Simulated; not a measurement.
# Zn2P2O7 (C2/m): the host for defect calculations, part 3 of 4

Before any defect goes in: Zn2P2O7 (C2/m) at rest, and how it screens a charge.

Plane-wave PAW DFT, PBEsol; relaxation of the host's cell and atoms (the session's first sound run).

So far. Step 3 (Dielectric tensors of the host): The principal values of the electronic dielectric tensor are 3.23, 3.29 and 3.36. The principal values of the static dielectric tensor are 8.37, 9.60 and 28.29.

## (6) Defect free supercell relaxed from its symmetric sites

This cell, the one that will hold the defects, is built from the relaxed host. Its coarser k-points can move the atoms a little, so it is relaxed from the symmetric sites, as the reference for the test of stability.

This step: plane-wave PAW DFT, PBEsol; relaxation of the defect-free supercell from its symmetric sites.

Input file pristine.symmetric/input.yaml:

```yaml
crystal:
  lattice:
    - [6.5573593829, -8.267091864, -0.0079459487]
    - [6.5573593829, 8.267091864, -0.0079459487]
    - [-2.2979108676, 0.0, 8.7377176444]
  atoms:
    - { symbol: Zn, position: [0.1545616358, 0.3454383642, 0.25] }
    - { symbol: Zn, position: [0.3454383642, 0.1545616358, 0.25] }
    - { symbol: P, position: [0.3916094473, 0.3916094473, 0.0466840481] }
    - { symbol: P, position: [0.1083905527, 0.1083905527, 0.4533159519] }
    - { symbol: O, position: [0.3112486485, 0.4652792022, 0.1393273602] }
    - { symbol: O, position: [0.0347207978, 0.1887513515, 0.3606726398] }
    - { symbol: O, position: [0.1887513515, 0.0347207978, 0.3606726398] }
    - { symbol: O, position: [0.4652792022, 0.3112486485, 0.1393273602] }
    - { symbol: O, position: [0.1919780744, 0.1919780744, 0.1073436592] }
    - { symbol: O, position: [0.0, 0.0, 0.0] }
    - { symbol: O, position: [0.3080219256, 0.3080219256, 0.3926563408] }
    - { symbol: Zn, position: [0.1545616358, 0.3454383642, 0.75] }
    - { symbol: Zn, position: [0.3454383642, 0.1545616358, 0.75] }
    - { symbol: P, position: [0.3916094473, 0.3916094473, 0.5466840481] }
    - { symbol: P, position: [0.1083905527, 0.1083905527, 0.9533159519] }
    - { symbol: O, position: [0.3112486485, 0.4652792022, 0.6393273602] }
    - { symbol: O, position: [0.0347207978, 0.1887513515, 0.8606726398] }
    - { symbol: O, position: [0.1887513515, 0.0347207978, 0.8606726398] }
    - { symbol: O, position: [0.4652792022, 0.3112486485, 0.6393273602] }
    - { symbol: O, position: [0.1919780744, 0.1919780744, 0.6073436592] }
    - { symbol: O, position: [0.0, 0.0, 0.5] }
    - { symbol: O, position: [0.3080219256, 0.3080219256, 0.8926563408] }
    - { symbol: Zn, position: [0.1545616358, 0.8454383642, 0.25] }
    - { symbol: Zn, position: [0.3454383642, 0.6545616358, 0.25] }
    - { symbol: P, position: [0.3916094473, 0.8916094473, 0.0466840481] }
    - { symbol: P, position: [0.1083905527, 0.6083905527, 0.4533159519] }
    - { symbol: O, position: [0.3112486485, 0.9652792022, 0.1393273602] }
    - { symbol: O, position: [0.0347207978, 0.6887513515, 0.3606726398] }
    - { symbol: O, position: [0.1887513515, 0.5347207978, 0.3606726398] }
    - { symbol: O, position: [0.4652792022, 0.8112486485, 0.1393273602] }
    - { symbol: O, position: [0.1919780744, 0.6919780744, 0.1073436592] }
    - { symbol: O, position: [0.0, 0.5, 0.0] }
    - { symbol: O, position: [0.3080219256, 0.8080219256, 0.3926563408] }
    - { symbol: Zn, position: [0.1545616358, 0.8454383642, 0.75] }
    - { symbol: Zn, position: [0.3454383642, 0.6545616358, 0.75] }
    - { symbol: P, position: [0.3916094473, 0.8916094473, 0.5466840481] }
    - { symbol: P, position: [0.1083905527, 0.6083905527, 0.9533159519] }
    - { symbol: O, position: [0.3112486485, 0.9652792022, 0.6393273602] }
    - { symbol: O, position: [0.0347207978, 0.6887513515, 0.8606726398] }
    - { symbol: O, position: [0.1887513515, 0.5347207978, 0.8606726398] }
    - { symbol: O, position: [0.4652792022, 0.8112486485, 0.6393273602] }
    - { symbol: O, position: [0.1919780744, 0.6919780744, 0.6073436592] }
    - { symbol: O, position: [0.0, 0.5, 0.5] }
    - { symbol: O, position: [0.3080219256, 0.8080219256, 0.8926563408] }
    - { symbol: Zn, position: [0.6545616358, 0.3454383642, 0.25] }
    - { symbol: Zn, position: [0.8454383642, 0.1545616358, 0.25] }
    - { symbol: P, position: [0.8916094473, 0.3916094473, 0.0466840481] }
    - { symbol: P, position: [0.6083905527, 0.1083905527, 0.4533159519] }
    - { symbol: O, position: [0.8112486485, 0.4652792022, 0.1393273602] }
    - { symbol: O, position: [0.5347207978, 0.1887513515, 0.3606726398] }
    - { symbol: O, position: [0.6887513515, 0.0347207978, 0.3606726398] }
    - { symbol: O, position: [0.9652792022, 0.3112486485, 0.1393273602] }
    - { symbol: O, position: [0.6919780744, 0.1919780744, 0.1073436592] }
    - { symbol: O, position: [0.5, 0.0, 0.0] }
    - { symbol: O, position: [0.8080219256, 0.3080219256, 0.3926563408] }
    - { symbol: Zn, position: [0.6545616358, 0.3454383642, 0.75] }
    - { symbol: Zn, position: [0.8454383642, 0.1545616358, 0.75] }
    - { symbol: P, position: [0.8916094473, 0.3916094473, 0.5466840481] }
    - { symbol: P, position: [0.6083905527, 0.1083905527, 0.9533159519] }
    - { symbol: O, position: [0.8112486485, 0.4652792022, 0.6393273602] }
    - { symbol: O, position: [0.5347207978, 0.1887513515, 0.8606726398] }
    - { symbol: O, position: [0.6887513515, 0.0347207978, 0.8606726398] }
    - { symbol: O, position: [0.9652792022, 0.3112486485, 0.6393273602] }
    - { symbol: O, position: [0.6919780744, 0.1919780744, 0.6073436592] }
    - { symbol: O, position: [0.5, 0.0, 0.5] }
    - { symbol: O, position: [0.8080219256, 0.3080219256, 0.8926563408] }
    - { symbol: Zn, position: [0.6545616358, 0.8454383642, 0.25] }
    - { symbol: Zn, position: [0.8454383642, 0.6545616358, 0.25] }
    - { symbol: P, position: [0.8916094473, 0.8916094473, 0.0466840481] }
    - { symbol: P, position: [0.6083905527, 0.6083905527, 0.4533159519] }
    - { symbol: O, position: [0.8112486485, 0.9652792022, 0.1393273602] }
    - { symbol: O, position: [0.5347207978, 0.6887513515, 0.3606726398] }
    - { symbol: O, position: [0.6887513515, 0.5347207978, 0.3606726398] }
    - { symbol: O, position: [0.9652792022, 0.8112486485, 0.1393273602] }
    - { symbol: O, position: [0.6919780744, 0.6919780744, 0.1073436592] }
    - { symbol: O, position: [0.5, 0.5, 0.0] }
    - { symbol: O, position: [0.8080219256, 0.8080219256, 0.3926563408] }
    - { symbol: Zn, position: [0.6545616358, 0.8454383642, 0.75] }
    - { symbol: Zn, position: [0.8454383642, 0.6545616358, 0.75] }
    - { symbol: P, position: [0.8916094473, 0.8916094473, 0.5466840481] }
    - { symbol: P, position: [0.6083905527, 0.6083905527, 0.9533159519] }
    - { symbol: O, position: [0.8112486485, 0.9652792022, 0.6393273602] }
    - { symbol: O, position: [0.5347207978, 0.6887513515, 0.8606726398] }
    - { symbol: O, position: [0.6887513515, 0.5347207978, 0.8606726398] }
    - { symbol: O, position: [0.9652792022, 0.8112486485, 0.6393273602] }
    - { symbol: O, position: [0.6919780744, 0.6919780744, 0.6073436592] }
    - { symbol: O, position: [0.5, 0.5, 0.5] }
    - { symbol: O, position: [0.8080219256, 0.8080219256, 0.8926563408] }
basis:
  ecutwfc: 420
  xc_grid: 2
hamiltonian:
  xc: pbesol
kpoints:
  mp_grid: { grid: [1, 1, 1], shift: [0.25, 0.25, 0.25] }
scf:
  occupations: { method: fermi_dirac, width: 0.01 }
  max_iter: 80
output:
  forces: true
relax:
  f_tol: 0.01
  max_steps: 60
  escape_saddle: false
checkpoint:
  write: "../pristine.symmetric.run"
  compress: false
  write_wavefunctions: false
  write_every: 100000
```

Launch:

```console
$ dft run input.yaml --threads 4 --pin off --max-ram 15073MiB --backend cpu --events-out ev --progress --plain --runs-dir out
```

Numbers of over 12 decimals in the logs are rounded to 6 here.

The program printed:

```text
[...]
Crystal: 88 atoms, lattice volume = 947.047 Å³
Basis set: ecut = 420 eV, 18525 PW (Γ), exchange–correlation on 144×144×128 points (8 copies of the dense FFT grid, shifted against one another)
Bands: 392, of which v1, the nominal top of the filled ones, is band 304 counted from 1 (303 counted from 0)
Symmetry: 32 space group operations
[...]
k-points: 1
[...]
SCF iter   1: F=—  HF=-95777.782890 eV  |F-HF|=—  |Δ(HF+E_count)|=         —  Δρ=1.39e-2  dr2=1.32e0  ethr=1.77e-3  ⟨swp⟩=7.0  Hψ=1755  notcnv=0  defer=72
[...]
SCF iter   7: F=-95777.378635 eV  HF=-95777.378633 eV  |F-HF|=1.61e-6  |Δ(HF+E_count)|=   3.44e-5  Δρ=1.58e-5  dr2=2.26e-6  ethr=4.11e-10  ⟨swp⟩=4.0  Hψ=1575  notcnv=0
SCF 1 converged in 7 iterations: F = -95777.378635 eV  dr2 = 2.26e-6
[...]
relax step   1: F+E_penalty+E_count = -95777.37863480 eV  Δ(F+E_penalty+E_count) = +0.000e0 eV  max|allowed force component| = 5.553e-3 eV/Å  Δτ_max = 0.0000 Å  (7 SCF iters, dr2 threshold 2.50e-6 eV, accepted)
[...]
SCF iter   4: F=-95777.378636 eV  HF=-95777.378636 eV  |F-HF|=9.98e-9  |Δ(HF+E_count)|=   3.13e-7  Δρ=1.70e-6  dr2=3.04e-8  ethr=1.64e-11  ⟨swp⟩=3.0  Hψ=1287  notcnv=0
SCF 2 converged in 4 iterations: F = -95777.378636 eV  dr2 = 3.04e-8
relax step   2: F+E_penalty+E_count = -95777.37863572 eV  Δ(F+E_penalty+E_count) = -9.188e-7 eV  max|allowed force component| = 5.613e-3 eV/Å  Δτ_max = 0.0000 Å  (4 SCF iters, accepted)
SCF converged after 4 iterations
Free energy (F): -95777.378636 eV
[...]
Internal energy: -95777.378636 eV  (E = F + TS)
E sigma→0 (E₀):  -95777.378636 eV
Fermi energy:    8.277721 eV
[...]
--- Forces (eV/Å), atoms counted from 1 ---
  atom   1  Zn     0.00000000     0.00067345    -0.00000000
  atom   2  Zn    -0.00000000    -0.00067345     0.00000000
  atom   3  P     -0.00141699    -0.00000000     0.00316276
  atom   4  P      0.00141699     0.00000000    -0.00316276
  atom   5  O     -0.00244299    -0.00561341    -0.00147959
  atom   6  O      0.00244299    -0.00561341     0.00147959
  atom   7  O      0.00244299     0.00561341     0.00147959
  atom   8  O     -0.00244299     0.00561341    -0.00147959
  atom   9  O     -0.00012258    -0.00000000    -0.00038264
  atom  10  O     -0.00000000     0.00000000    -0.00000000
  atom  11  O      0.00012258     0.00000000     0.00038264
  atom  12  Zn     0.00000000     0.00067345    -0.00000000
  atom  13  Zn    -0.00000000    -0.00067345    -0.00000000
  atom  14  P     -0.00141699    -0.00000000     0.00316276
  atom  15  P      0.00141699     0.00000000    -0.00316276
  atom  16  O     -0.00244299    -0.00561341    -0.00147959
  atom  17  O      0.00244299    -0.00561341     0.00147959
  atom  18  O      0.00244299     0.00561341     0.00147959
  atom  19  O     -0.00244299     0.00561341    -0.00147959
  atom  20  O     -0.00012258    -0.00000000    -0.00038264
  atom  21  O     -0.00000000     0.00000000    -0.00000000
  atom  22  O      0.00012258     0.00000000     0.00038264
  atom  23  Zn     0.00000000     0.00067345     0.00000000
  atom  24  Zn    -0.00000000    -0.00067345    -0.00000000
  atom  25  P     -0.00141699    -0.00000000     0.00316276
  atom  26  P      0.00141699     0.00000000    -0.00316276
  atom  27  O     -0.00244299    -0.00561341    -0.00147959
  atom  28  O      0.00244299    -0.00561341     0.00147959
  atom  29  O      0.00244299     0.00561341     0.00147959
  atom  30  O     -0.00244299     0.00561341    -0.00147959
  atom  31  O     -0.00012258    -0.00000000    -0.00038264
  atom  32  O     -0.00000000     0.00000000    -0.00000000
  atom  33  O      0.00012258     0.00000000     0.00038264
  atom  34  Zn     0.00000000     0.00067345     0.00000000
  atom  35  Zn    -0.00000000    -0.00067345    -0.00000000
  atom  36  P     -0.00141699    -0.00000000     0.00316276
  atom  37  P      0.00141699     0.00000000    -0.00316276
  atom  38  O     -0.00244299    -0.00561341    -0.00147959
  atom  39  O      0.00244299    -0.00561341     0.00147959
  atom  40  O      0.00244299     0.00561341     0.00147959
[...]
atom  77  O      0.00012258     0.00000000     0.00038264
  atom  78  Zn     0.00000000     0.00067345    -0.00000000
  atom  79  Zn    -0.00000000    -0.00067345     0.00000000
  atom  80  P     -0.00141699    -0.00000000     0.00316276
  atom  81  P      0.00141699     0.00000000    -0.00316276
  atom  82  O     -0.00244299    -0.00561341    -0.00147959
  atom  83  O      0.00244299    -0.00561341     0.00147959
  atom  84  O      0.00244299     0.00561341     0.00147959
  atom  85  O     -0.00244299     0.00561341    -0.00147959
  atom  86  O     -0.00012258    -0.00000000    -0.00038264
  atom  87  O     -0.00000000     0.00000000    -0.00000000
  atom  88  O      0.00012258     0.00000000     0.00038264
  max |Σ_I F_I| component: 1.30e-17 eV/Å
--- Relaxed structure (2 steps of the walk, 2 accepted, 0 SCFs on fresh bases) ---
  F+E_penalty+E_count = -95777.37863572 eV   max|allowed force component| = 5.613e-3 eV/Å
  atoms:
    - { symbol: Zn, position: [0.154562, 0.345438, 0.250000] }
    - { symbol: Zn, position: [0.345438, 0.154562, 0.250000] }
    - { symbol: P, position: [0.391609, 0.391609, 0.0466840481] }
    - { symbol: P, position: [0.108391, 0.108391, 0.453316] }
    - { symbol: O, position: [0.311249, 0.465279, 0.139327] }
    - { symbol: O, position: [0.0347207978, 0.1887513515, 0.3606726398] }
    - { symbol: O, position: [0.1887513515, 0.0347207978, 0.3606726398] }
    - { symbol: O, position: [0.465279, 0.311249, 0.139327] }
    - { symbol: O, position: [0.191978, 0.191978, 0.107344] }
    - { symbol: O, position: [0.0, 0.0, 0.0] }
    - { symbol: O, position: [0.308022, 0.308022, 0.3926563408] }
    - { symbol: Zn, position: [0.154562, 0.345438, 0.750000] }
    - { symbol: Zn, position: [0.345438, 0.154562, 0.750000] }
    - { symbol: P, position: [0.391609, 0.391609, 0.5466840481] }
    - { symbol: P, position: [0.1083905527, 0.1083905527, 0.9533159519] }
    - { symbol: O, position: [0.3112486485, 0.465279, 0.6393273602] }
    - { symbol: O, position: [0.034721, 0.188751, 0.860673] }
    - { symbol: O, position: [0.188751, 0.034721, 0.860673] }
    - { symbol: O, position: [0.465279, 0.3112486485, 0.6393273602] }
    - { symbol: O, position: [0.191978, 0.191978, 0.6073436592] }
    - { symbol: O, position: [0.0, 0.0, 0.5] }
    - { symbol: O, position: [0.308022, 0.308022, 0.892656] }
    - { symbol: Zn, position: [0.154562, 0.845438, 0.25] }
    - { symbol: Zn, position: [0.345438, 0.654562, 0.25] }
    - { symbol: P, position: [0.391609, 0.8916094473, 0.0466840481] }
    - { symbol: P, position: [0.108391, 0.6083905527, 0.4533159519] }
    - { symbol: O, position: [0.3112486485, 0.9652792022, 0.1393273602] }
    - { symbol: O, position: [0.034721, 0.688751, 0.3606726398] }
    - { symbol: O, position: [0.1887513515, 0.534721, 0.3606726398] }
    - { symbol: O, position: [0.465279, 0.811249, 0.1393273602] }
    - { symbol: O, position: [0.1919780744, 0.691978, 0.1073436592] }
    - { symbol: O, position: [-3.2065279251258794e-17, 0.5, 1.0842021724855044e-19] }
    - { symbol: O, position: [0.308022, 0.808022, 0.392656] }
    - { symbol: Zn, position: [0.1545616358, 0.845438, 0.75] }
    - { symbol: Zn, position: [0.345438, 0.6545616358, 0.75] }
    - { symbol: P, position: [0.391609, 0.891609, 0.546684] }
    - { symbol: P, position: [0.108391, 0.608391, 0.9533159519] }
    - { symbol: O, position: [0.3112486485, 0.9652792022, 0.6393273602] }
    - { symbol: O, position: [0.034721, 0.688751, 0.860673] }
    - { symbol: O, position: [0.188751, 0.534721, 0.860673] }
    - { symbol: O, position: [0.465279, 0.811249, 0.6393273602] }
    - { symbol: O, position: [0.191978, 0.691978, 0.6073436592] }
    - { symbol: O, position: [-4.163336342344337e-17, 0.5, 0.5] }
    - { symbol: O, position: [0.3080219256, 0.808022, 0.892656] }
    - { symbol: Zn, position: [0.654562, 0.345438, 0.25] }
    - { symbol: Zn, position: [0.845438, 0.154562, 0.25] }
    - { symbol: P, position: [0.8916094473, 0.391609, 0.0466840481] }
    - { symbol: P, position: [0.6083905527, 0.108391, 0.4533159519] }
    - { symbol: O, position: [0.811249, 0.465279, 0.1393273602] }
    - { symbol: O, position: [0.534721, 0.1887513515, 0.3606726398] }
    - { symbol: O, position: [0.688751, 0.034721, 0.3606726398] }
    - { symbol: O, position: [0.9652792022, 0.3112486485, 0.1393273602] }
    - { symbol: O, position: [0.691978, 0.1919780744, 0.1073436592] }
    - { symbol: O, position: [0.5, -3.2065279251258794e-17, 1.0842021724855044e-19] }
    - { symbol: O, position: [0.808022, 0.308022, 0.392656] }
    - { symbol: Zn, position: [0.6545616358, 0.345438, 0.75] }
    - { symbol: Zn, position: [0.845438, 0.1545616358, 0.75] }
    - { symbol: P, position: [0.891609, 0.391609, 0.546684] }
    - { symbol: P, position: [0.608391, 0.108391, 0.9533159519] }
    - { symbol: O, position: [0.811249, 0.465279, 0.6393273602] }
    - { symbol: O, position: [0.534721, 0.188751, 0.860673] }
    - { symbol: O, position: [0.688751, 0.034721, 0.860673] }
    - { symbol: O, position: [0.9652792022, 0.3112486485, 0.6393273602] }
    - { symbol: O, position: [0.691978, 0.191978, 0.6073436592] }
[...]
- { symbol: Zn, position: [0.654562, 0.845438, 0.25] }
    - { symbol: Zn, position: [0.845438, 0.654562, 0.25] }
    - { symbol: P, position: [0.891609, 0.891609, 0.046684] }
    - { symbol: P, position: [0.6083905527, 0.6083905527, 0.453316] }
[...]
- { symbol: O, position: [0.6887513515, 0.5347207978, 0.3606726398] }
    - { symbol: O, position: [0.965279, 0.811249, 0.139327] }
    - { symbol: O, position: [0.691978, 0.691978, 0.1073436592] }
    - { symbol: O, position: [0.5, 0.5, 2.168404344971009e-19] }
    - { symbol: O, position: [0.808022, 0.808022, 0.392656] }
    - { symbol: Zn, position: [0.654562, 0.845438, 0.750000] }
    - { symbol: Zn, position: [0.845438, 0.654562, 0.750000] }
    - { symbol: P, position: [0.891609, 0.891609, 0.546684] }
    - { symbol: P, position: [0.608391, 0.608391, 0.953316] }
    - { symbol: O, position: [0.811249, 0.965279, 0.6393273602] }
    - { symbol: O, position: [0.5347207978, 0.6887513515, 0.860673] }
    - { symbol: O, position: [0.6887513515, 0.5347207978, 0.860673] }
    - { symbol: O, position: [0.965279, 0.811249, 0.6393273602] }
    - { symbol: O, position: [0.691978, 0.691978, 0.6073436592] }
    - { symbol: O, position: [0.500000, 0.500000, 0.500000] }
    - { symbol: O, position: [0.808022, 0.808022, 0.8926563408] }
```

Elapsed: 14 s, on 4 threads of Arm Neoverse V2, shared host; peak memory 2.1 GiB.

No atom moved by 0.005 Å in the relaxation.

[end of part 3 of 4]

[Logs are printed without paths, hosts, clocks, repeated set-up lines and the standing remarks that a program may print on its own settings, such as how far it seeks lower states.]

[Hosts, paths, dates, database ids (printed as entryN), source tags and the programs' standing remarks are cut or masked in the printed files.]

[Runs of the host that timed out are not shown.]

[For some hosts the program warned that the k-mesh of the response run may be too coarse for force constants and the static dielectric constant; such warnings are not always shown.]
